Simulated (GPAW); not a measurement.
Planning a run of GPAW 26.7.0 on Zn2CdS3 (ordered alloy, started on the zincblende lattice) (P3m1). The input:

The structure was built from a prototype and need not be the compound's stable phase.

```python
import json
import numpy as np
from gpaw.mpi import world
from gpaw.response.g0w0 import G0W0

gw = G0W0('full.gpw',
    filename='gw',
    kpts=[0],
    bands=(25, 29),
    ecut=65,
    nbands=143,
    integrate_gamma='WS',
    ppa=True)
gw.calculate()
res = {mode: {k: v for k, v in r.items() if k != 'sigma_eskwn'}
       for mode, r in gw.all_results.items()}

if world.rank == 0:
    with open('result.json', 'w') as f:
        json.dump(res, f, default=lambda x: x.tolist())
```

```sh
mpirun -n 4 gpaw python run.py
```

The stored states that it reads are on a 3×3×2 mesh. Symmetry: P3m1, No. 156, trigonal system. The conventional cell has a = 3.832 Å, b = 3.832 Å, c = 9.505 Å, α = 90.00°, β = 90.00°, γ = 120.00°. Nearest to Zn lie 4 S at 2.28 to 2.32 Å. Nearest to S lie 4 Zn at 2.29 to 2.32 Å. Zn has 4 S at 2.29 to 2.33 Å nearest. S has 3 Zn at 2.33 Å and 1 Cd at 2.47 Å nearest. Nearest to Cd lie 4 S at 2.44 to 2.47 Å. Nearest to S lie 1 Zn at 2.28 Å and 3 Cd at 2.44 Å. Farther neighbours and most contacts between anions are not listed.

**Question.** How long will it take on 4 MPI ranks of Arm Neoverse V1, shared host, and how much memory?

It took 41 s; on shared hardware allow 20 s to 81 s. Peak host memory was 1.7 GiB.

The screening grows as filled bands × empty bands × pairs of k points, times the square of the screening basis for the matrix.

[Paths, hosts, dates, memory and timing lines, banners, echoed tables and standing remarks are left out of the program output.]

[Logs are printed without paths, hosts, clocks, repeated set-up lines and the standing remarks that a program may print on its own settings, such as how far it seeks lower states.]

[Runs of the session that timed out or met a known fault of the program may be left out.]

[Hosts, paths, dates, database ids (printed as entryN), source tags and the programs' standing remarks are cut or masked in the printed files.]
